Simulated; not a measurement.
## Twisted 1T-ZrS2 monolayer on bilayer, 38.21° (63 atoms): geometry optimisation

Aim: bring twisted 1T-ZrS2 monolayer on bilayer, 38.21° (63 atoms) to a nearby minimum of the energy and see what moves.

Program: an electronic-structure code. Level of theory: Kohn-Sham DFT, LDA, PAW (set soft_2), plane waves. Results are calculated unless marked as measured.

This is a report of a sequence of runs, with most program output left out.

**1. The structure**

The cell holds 63 atoms: 21 Zr and 42 S. Its edges and angles: a = 9.683 Å, b = 9.683 Å, c = 27.090 Å, α = 90.0°, β = 90.0°, γ = 120.0°. It derives from ZrS2 (1T-ZrS2). 1T-ZrS2 (a = 3.66 Å) under 1T-ZrS2 (a = 3.66 Å), monolayer on bilayer, commensurate cell of 7 unit cells a layer, twist 38.21 deg; facing planes 3.11, 3.22 Å apart; 12 Å of vacuum; layers as built, displaced by a Gaussian of 0.01 Å. Regions: layer 1, 21 atoms (7 Zr and 14 S); layer 2, 21 atoms (7 Zr and 14 S); layer 3, 21 atoms (7 Zr and 14 S). Vacuum lies along c.

Before any run, some limits are plain. The functional has no dispersion term, which matters for the binding between molecules or layers, where LDA binds through overlap of densities alone. Only the Γ point is sampled, in a cell whose shortest periodic width is 8 Å.

**2. Single point at the start**

A single point comes first, to see the forces before anything moves.

input.yaml reads:

```yaml
crystal:
  lattice:
    - [9.6834, 0.0, 0.0]
    - [-4.8417, 8.38607, 0.0]
    - [0.0, 0.0, 27.09]
  atoms:
    - { symbol: Zr, position: [0.99994, 0.00064, 0.27535] }
    - { symbol: S, position: [0.18859, 0.23673, 0.3296] }
    - { symbol: S, position: [0.23809, 0.04884, 0.22178] }
    - { symbol: Zr, position: [0.14211, 0.42934, 0.27499] }
    - { symbol: S, position: [0.33537, 0.66739, 0.33014] }
    - { symbol: S, position: [0.37801, 0.4747, 0.22136] }
    - { symbol: Zr, position: [0.28585, 0.85651, 0.27491] }
    - { symbol: S, position: [0.47693, 0.0966, 0.32961] }
[... 51 atom lines left out ...]
    - { symbol: S, position: [0.80905, 0.04717, 0.67075] }
    - { symbol: Zr, position: [0.14392, 0.71502, 0.72402] }
    - { symbol: S, position: [0.90681, 0.52401, 0.779] }
    - { symbol: S, position: [0.95148, 0.76115, 0.67028] }
kpoints:
  mp_grid: { grid: [1, 1, 1] }
hamiltonian:
  xc: lda
scf:
  occupations: { method: gaussian, width: 0.025 }
output:
  forces: true
  populations: true
  dos:
    method: { smearing: { sigma: 0.15 } }
    de: 0.1
    projected:
      site_lists:
        S: [S]
        Zr: [Zr]
        layer_1: [0, 1, 2, 3, 4, 5, 6, 7, 8, 9, 10, 11, 12, 13, 14, 15, 16, 17, 18, 19, 20]
        layer_2: [21, 22, 23, 24, 25, 26, 27, 28, 29, 30, 31, 32, 33, 34, 35, 36, 37, 38, 39, 40, 41]
        layer_3: [42, 43, 44, 45, 46, 47, 48, 49, 50, 51, 52, 53, 54, 55, 56, 57, 58, 59, 60, 61, 62]
  eigenvalues: true
```

The run is started by

```
$ dft run input.yaml --threads 4 --pin off --max-ram 8192MiB --backend cpu --events-out ev --progress --plain --runs-dir out
```

Run time: 30 s. Hardware: 4 threads of Arm Neoverse V1, shared host; peak memory 2.1 GiB; 1.9 min of CPU time.

Read from the output:

```
free energy                                      : -122243.8116 eV
free energy per atom                             : -1940.3780 eV/atom
SCF cycles                                       : 10
r.m.s. force component                           : 0.2107 eV/Å
longest force                                    : 0.6341 eV/Å
Fermi energy                                     : 2.869 eV
gap (highest filled to lowest empty level) : 1.48 eV
spilling of the projection                       : 0.005834
```

The r.m.s. force component of 0.21 eV/Å sets the starting point.

Length of the force by element:

```
element  coordination  atoms  mean length of the force (eV/Å)  spread   least   most
      S           all     42                            0.416   0.112   0.114  0.634
     Zr           all     21                            0.155  0.0648  0.0317  0.252
```

**3. Relaxation**

The atoms are relaxed in the fixed cell, aiming at the force tolerance of the input.

input.yaml, the sections that differ from step 2:

```yaml
output:
  forces: true
relax:
  f_tol: 0.05
  max_steps: 200
# crystal, kpoints, hamiltonian, scf: as in step 2
```

The job ended after 3.5 min (4 threads; peak memory 2.1 GiB).

The steps of the relaxation:

```
step  energy less that of the first step (eV)  largest force component (eV/Å)
   1                                   0.0000                          0.6177
   2                                   0.0950                          0.7954
   3                                  -0.4027                          0.0670
   4                                  -0.4570                          0.0464
   5                                  -0.4749                          0.0317
   6                                  -0.4782                          0.0250
   7                                  -0.4782                          0.0262
   8                                  -0.4800                          0.0216
   9                                  -0.4804                          0.0200
  10                                  -0.4906                          0.1070
  11                                  -0.4361                          0.3219
  12                                  -0.5486                          0.1181
  13                                  -0.5843                          0.0359
  14                                  -0.5843                          0.0358
```

Relaxation steps 2, 11 were tried and not accepted.

The atoms that moved most (Å):

```
atom      dx      dy      dz  length
 S53   0.040  -0.022  -0.275   0.279
 S21  -0.054   0.057   0.258   0.270
 S62   0.017  -0.022  -0.260   0.261
 S56   0.025  -0.031  -0.257   0.260
  S6  -0.043   0.077   0.244   0.259
 S12  -0.055   0.068   0.242   0.258
 S44   0.012  -0.040  -0.252   0.256
 S15  -0.063   0.061   0.234   0.250
```

The relaxation changed the energy by -9.28 meV/atom, and atoms moved by 0.18 Å r.m.s., 0.28 Å at most.

**4. Local order after relaxation**

Bonds before and after, by the cutoffs listed below:

```
pair  bonds before  bonds after  mean before (Å)  mean after (Å)  spread before (Å)  spread after (Å)
S-Zr           126          126            2.569           2.551              0.013             0.065
```

Normalised to the volume that the atoms fill. Pair distribution functions g(r), in bins of 0.1 Å:

```
r (Å)  total    S-S   S-Zr  Zr-Zr
 2.35   0.00   0.00   0.00   0.00
 2.45   3.27   0.00   7.35   0.00
 2.55   4.57   0.00  10.30   0.00
 2.65   2.64   0.00   5.93   0.00
 2.75   0.00   0.00   0.00   0.00
 2.85   0.00   0.00   0.00   0.00
 2.95   0.00   0.00   0.00   0.00
 3.05   0.00   0.00   0.00   0.00
 3.15   0.06   0.12   0.00   0.00
 3.25   0.00   0.00   0.00   0.00
 3.35   0.29   0.65   0.00   0.00
 3.45   0.00   0.00   0.00   0.00
 3.55   2.70   6.07   0.00   0.00
 3.65   8.43  13.30   0.00  22.70
 3.75   0.00   0.00   0.00   0.00
 3.85   0.18   0.41   0.00   0.00
 3.95   0.04   0.08   0.00   0.00
 4.05   0.07   0.15   0.00   0.00
 4.15   0.13   0.28   0.00   0.00
 4.25   0.00   0.00   0.00   0.00
 4.35   0.91   0.00   2.05   0.00
 4.45   1.30   0.00   2.92   0.00
 4.55   1.76   0.00   3.96   0.00
 4.65   0.00   0.00   0.00   0.00
 4.75   0.33   0.43   0.32   0.00
 4.85   0.09   0.21   0.00   0.00
 4.95   0.22   0.00   0.50   0.00
 5.05   0.86   1.84   0.10   0.00
 5.15   0.88   1.98   0.00   0.00
 5.25   0.22   0.36   0.13   0.00
 5.35   0.17   0.00   0.39   0.00
 5.45   0.07   0.00   0.16   0.00
 5.55   0.04   0.00   0.08   0.00
 5.65   1.90   0.15   4.13   0.00
 5.75   2.18   0.11   4.78   0.00
 5.85   1.90   0.39   3.87   0.00
 5.95   0.17   0.20   0.10   0.27
 6.05   0.09   0.00   0.10   0.40
 6.15   0.66   0.90   0.35   0.90
 6.25   2.67   5.21   0.19   2.51
 6.35   3.17   4.97   0.21   7.79
 6.45   0.00   0.00   0.00   0.00
 6.55   0.23   0.28   0.11   0.45
 6.65   0.18   0.11   0.22   0.33
```

Bonds by pair of elements; cutoffs follow the first minimum of g(r), held within bounds set by covalent radii, and pairs that aren't listed don't count as bonded:

```
pair A-B  cutoff (Å)  bonds  mean length (Å)  spread (Å)  shortest (Å)  B about A  A about B
    S-Zr        3.28    126             2.55       0.065          2.46          3          6
```

How many atoms have how many bonded neighbours:

```
element  mean   3   6
      S     3  42   0
     Zr     6   0  21
```

Bond angles, per cent of each kind in bins of 5°:

```
angle (°)  S-Zr-S  Zr-S-Zr
    85–90    33.0     15.1
    90–95    47.0     84.9
   95–100     0.0      0.0
  100–105     0.0      0.0
  105–110     0.0      0.0
  110–115     0.0      0.0
  115–120     0.0      0.0
  120–125     0.0      0.0
  125–130     0.0      0.0
  130–135     0.0      0.0
  135–140     0.0      0.0
  140–145     0.0      0.0
  145–150     0.0      0.0
  150–155     0.0      0.0
  155–160     0.0      0.0
  160–165     0.0      0.0
  165–170     0.0      0.0
  170–175     1.0      0.0
  175–180    19.0      0.0
```

Bond angles (no mean is given where the spread exceeds 20°):

```
  angle  count  mean (°)  spread (°)
 S-Zr-S    315         -           -
Zr-S-Zr    126      91.7         1.5
```

For some of the pairs, g(r) has its first main peak near 3.63 Å (S-S), 2.55 Å (S-Zr) and 3.68 Å (Zr-Zr). Counting bonds as in the table, all S atoms have 3 and all Zr atoms have 6 bonded neighbours.

**5. Single point at the relaxed geometry**

The electronic structure is read at the final geometry, in a run of its own.

input.yaml reads:

```yaml
crystal:
  lattice:
    - [9.6834, 0.0, 0.0]
    - [-4.8417, 8.38607, 0.0]
    - [0.0, 0.0, 27.09]
  atoms:
    - { symbol: Zr, position: [0.00124, 0.99769, 0.28293] }
    - { symbol: S, position: [0.18767, 0.24386, 0.33562] }
    - { symbol: S, position: [0.23533, 0.0551, 0.23029] }
    - { symbol: Zr, position: [0.14405, 0.42625, 0.28306] }
    [... 53 atom lines left out ...]
    - { symbol: Zr, position: [0.00227, 0.00752, 0.71645] }
    - { symbol: S, position: [0.76328, 0.80672, 0.76921] }
    - { symbol: S, position: [0.81021, 0.04224, 0.66374] }
    - { symbol: Zr, position: [0.14563, 0.72202, 0.71631] }
    - { symbol: S, position: [0.90727, 0.52133, 0.76942] }
    - { symbol: S, position: [0.95272, 0.75601, 0.66378] }
kpoints:
  mp_grid: { grid: [1, 1, 1] }
hamiltonian:
  xc: lda
scf:
  occupations: { method: gaussian, width: 0.025 }
output:
  forces: true
  populations: intrinsic
  dos:
    method: { smearing: { sigma: 0.1 } }
    de: 0.1
    projected:
      site_lists:
        S: [S]
        Zr: [Zr]
        layer_1: [0, 1, 2, 3, 4, 5, 6, 7, 8, 9, 10, 11, 12, 13, 14, 15, 16, 17, 18, 19, 20]
        layer_2: [21, 22, 23, 24, 25, 26, 27, 28, 29, 30, 31, 32, 33, 34, 35, 36, 37, 38, 39, 40, 41]
        layer_3: [42, 43, 44, 45, 46, 47, 48, 49, 50, 51, 52, 53, 54, 55, 56, 57, 58, 59, 60, 61, 62]
  eigenvalues: true
  write_density: true
  write_potential: true
  volumetric_format: npy
  elf: true
```

Elapsed: 33 s, on 4 threads; peak memory 2.1 GiB; 2.1 min of CPU time.

The program notes that the exchange-correlation potential is rough where the density is thin.

The run gave:

| Quantity | Value |
| --- | --- |
| free energy | -122244.3959 eV |
| free energy per atom | -1940.3872 eV/atom |
| SCF cycles | 10 |
| r.m.s. force component | 0.00895 eV/Å |
| longest force | 0.03797 eV/Å |
| Fermi energy | 2.855 eV |
| gap (highest filled to lowest empty level) | 1.707 eV |
| potential in mid-vacuum, over the Fermi level | 5.786 eV |
| potential 4.5 Å over the upper face | 5.784 eV |
| potential 4.5 Å under the lower face | 5.788 eV |

Intrinsic-atomic-orbital charges by element:

```
element  coordination  atoms  mean charge (e)  spread   least    most
      S           all     42           -0.356  0.0027  -0.359  -0.344
     Zr           all     21            0.712  0.0018   0.709   0.714
```

By region:

```
 region  atoms  mean length of the force (eV/Å)  net charge (e)
layer 1     21                            0.011               0
layer 2     21                            0.014               0
layer 3     21                            0.018               0
```

States in the cell by windows of 1 eV, zero at the Fermi level; the larger projections on atomic orbitals stand beside the total:

```
from (eV)  to (eV)  total   S p  Zr d  layer 2  layer 3  layer 1   S s
      -18      -14    0.0   0.0   0.0      0.0      0.0      0.0   0.0
      -14      -13    6.0   0.1   0.0      2.0      2.0      2.0   3.6
      -13      -12   65.7   0.6   6.9     21.7     22.0     21.9  53.5
      -12      -11   12.4   0.1   0.9      4.3      4.0      4.1  10.8
      -11       -6    0.0   0.0   0.0      0.0      0.0      0.0   0.0
       -6       -5    1.8   1.2   0.5      0.9      0.4      0.4   0.1
       -5       -4   62.8  42.2  14.3     21.1     20.5     20.7   1.6
       -4       -3   74.6  50.5  21.1     23.0     25.5     25.4   1.2
       -3       -2   61.8  47.0  11.4     21.6     19.8     19.4   1.4
       -2       -1   39.2  35.7   2.0     12.3     13.0     13.5   0.7
       -1        0   11.8  10.9   0.7      4.1      3.8      3.8   0.0
        0        1   27.5   5.0  21.3      9.4      8.6      8.5   0.1
        1        2   40.1   9.4  28.3     12.8     12.4     13.3   0.4
```

The stored curve holds about 336 of the 504 electrons; the rest, give or take the few that broadening carries across the Fermi level, lie in deeper levels below its range.

The levels nearest the highest filled one (over half full), pooled over k-points and spins:

```
level less the highest filled one (eV)  occupation
                                -0.101           2
                               -0.0749           2
                               -0.0695           2
                               -0.0512           2
                                -0.032           2
                                     0           2
                                  1.71           0
                                  1.72           0
                                  1.72           0
                                  1.73           0
                                  1.74           0
                                  1.74           0
```

Planar average of the electrostatic potential energy along the normal, with the Fermi level as zero, after a running mean with a triangular window 4 Å wide at its base:

```
height (Å)  potential energy (eV)
       0.0                   5.79
       0.7                   5.79
       1.6                   5.79
       2.3                   5.79
       3.1                   5.75
       3.8                   5.47
       4.7                   3.82
       5.4                   0.99
       6.2                  -3.87
       6.9                  -7.19
       7.8                  -8.79
       8.5                  -7.02
       9.2                  -3.67
      10.0                   0.43
      10.7                   1.25
      11.6                  -1.34
      12.3                  -5.12
      13.1                  -8.35
      13.8                  -8.48
      14.7                  -5.41
      15.4                  -1.60
      16.2                   1.38
      16.9                   0.92
      17.8                  -2.93
      18.5                  -6.49
      19.2                  -8.65
      20.0                  -7.67
      20.7                  -4.60
      21.6                   0.29
      22.3                   3.40
      23.1                   5.33
      23.8                   5.73
      24.7                   5.78
      25.4                   5.78
      26.2                   5.79
      26.9                   5.79
```

Valence density in the ca plane at fractional y = 0.000, with atoms of Zr and S within 0.2 Å of it. It is the smooth field of the valence electrons, not physical close to the nuclei.

Ten steps, logarithmic in the rise over the least value, from '0' (0.0 e/Å³) to '9' (3.9 e/Å³), each cell a mean:
```
56767653221110000123589997421100000000000000
35677643222211001234568875321100000000000000
23555555433221112456555543222100000000000000
12334688753221123567764322221100000000000000
11224799863221124677765322211100000000000000
11234799863211124677765322211000000000000000
12334577643221113566654332222100000000000000
23344444444332112345544444443210000000000000
23444333445543111123334455655320000000000000
12333333456654211122233456666421000000000000
12233334566654211223333346665421000000000000
11223455556543212344443345554320000000000000
11234577654432112456554333433210000000000000
12344688753321113466654322222100000000000000
23445577543221112456554332221100000000000000
23444444444432112344444334443210000000000000
12333333456653211123333345665421000000000000
11222233567765311112222356776531000000000000
01112224577775311112222356777531000000000000
01122224567765311122222356776531000000000000
12333333456654211122333445665421000000000000
34565433344432101122346665443210000000000000
46777643222211000122479996422100000000000000
57646653211110000112589997421100000000000000
```
Columns run along c (16.0 Å, from fractional 0.41 to 1.00 of the cell), rows up along a (9.7 Å). Atoms in or near the plane, at fractional coordinates: S at (0.45, 0.00), Zr at (0.72, 0.00).

Electrostatic potential energy in the ca plane at fractional y = 0.000, with atoms of Zr and S within 0.2 Å of it. With pseudopotentials it is smooth inside the atoms' cores, unlike the true potential.

Values in eV, 13 rows by 16 columns, each cell a mean:
```
  9   9   9   9   8   7  -9 -33  -9   7   6 -22 -16   3   6   8
  9   9   9   9   8   8   3  -4  -4   1   8   3  -6 -15   2   8
  9   9   9   9   9   8   6   4 -25 -19   7   6 -16 -34  -3   7
  9   9   9   9   8   8   5   1 -15  -9   7   6  -6 -19   1   8
  9   9   9   9   8   4  -1  -2   2   6   8   5   3   2   1   6
  9   9   9   9   8  -4  -9   1   5   7   8   7   4   1  -8   2
  9   9   9   9   8   3   1   4   2   4   8   6  -5 -15  -1   6
  9   9   9   9   8   7   4   0  -4   0   8   5  -9 -24   1   8
  9   9   9   9   8   6   3  -1   2   6   8   5   1  -3   2   6
  9   9   9   9   8  -8 -14   3   6   8   8   7   6   2 -23  -5
  9   9   9   9   8 -14 -21   3   6   8   8   8   6   2 -27  -7
  9   9   9   9   8   4  -4 -13   0   7   8   0   1   4   1   6
  9   9   9   9   8   7 -13 -36 -13   7   6 -25 -19   5   7   8
```
Columns run along c (16.0 Å, from fractional 0.01 to 0.60 of the cell; values clipped at the 3rd and 97th percentile), rows up along a (9.7 Å). Atoms in or near the plane, at fractional coordinates: Zr at (0.28, 0.00), S at (0.45, 0.00).

Mean intrinsic-atomic-orbital charges: S -0.36, Zr +0.71 e. The largest share in the top eV of filled states is S p (92 % of the projected weight), and in the lowest eV of empty states Zr d (77 % of the projected weight). The potential stands 6.64 eV above the highest filled level over the upper face and 6.64 eV under the lower one, a reading of the ionisation potential at this level on the run's k-points.

A closer look about S32, picked at random: 8 atoms, nearest first, numbered in the order of the input, with positions taken from that point.

```
atom      x      y      z  distance (Å)  bonds  intrinsic-atomic-orbital charge (e)
 S32   0.00   0.00   0.00          0.00      3                                -0.36
Zr34  -1.30   1.54  -1.41          2.46      6                                 0.71
Zr31  -0.61  -2.05  -1.45          2.59      6                                 0.71
Zr40   2.16   0.35  -1.42          2.61      6                                 0.71
 S63   1.43  -0.02   3.05          3.37      3                                -0.36
 S33   1.39  -1.56  -2.87          3.55      3                                -0.36
 S27  -2.08  -0.37  -2.86          3.55      3                                -0.36
 S36   0.69   2.02  -2.85          3.56      3                                -0.35
```

The column of bonds counts only the pairs S-Zr within 3.28 Å; other neighbours, such as metal atoms beside each other in a compound, aren't counted, and periodic images can show an atom twice.

**6. Summary of results**

| Item | Value |
| --- | --- |
| energy change in the relaxation | -9.275 meV/atom |
| r.m.s. displacement | 0.184 Å |
| largest displacement | 0.279 Å |
| free energy per atom | -1940.3872 eV/atom |
| r.m.s. force component | 0.00895 eV/Å |
| gap (highest filled to lowest empty level) | 1.707 eV |
| potential in mid-vacuum, over the Fermi level | 5.786 eV |
| wall time of the 3 DFT runs | 4.5 min |

In words: Relaxation lowers the energy by 9.28 meV/atom and moves atoms by 0.18 Å r.m.s.; the r.m.s. force component goes from 0.21 to 0.0089 eV/Å, and the gap from 1.48 to 1.71 eV. By the final cutoffs no bond was broken or made. From the first step to the last the energy fell by 0.584 eV, and the largest move was 0.28 Å (S53). The S-Zr bonds go from 2.569 Å (spread 0.013) to 2.551 Å (spread 0.065). Counting bonds as in the table, all S atoms have 3 and all Zr atoms have 6 bonded neighbours. The highest filled and lowest empty levels differ by 1.71 eV at Γ alone; the mesh holds the band edges only if they fold onto it, so the gap at this level can be narrower or closed, while local or semilocal functionals tend to narrow gaps against experiment. The potential stands 6.64 eV above the highest filled level over the upper face and 6.64 eV under the lower one, a reading of the ionisation potential at this level on the run's k-points.

[Logs are printed without paths, hosts, clocks, repeated set-up lines and the standing remarks that a program may print on its own settings, such as how far it seeks lower states.]

[Hosts, paths, dates, database ids (printed as entryN), source tags and the programs' standing remarks are cut or masked in the printed files.]
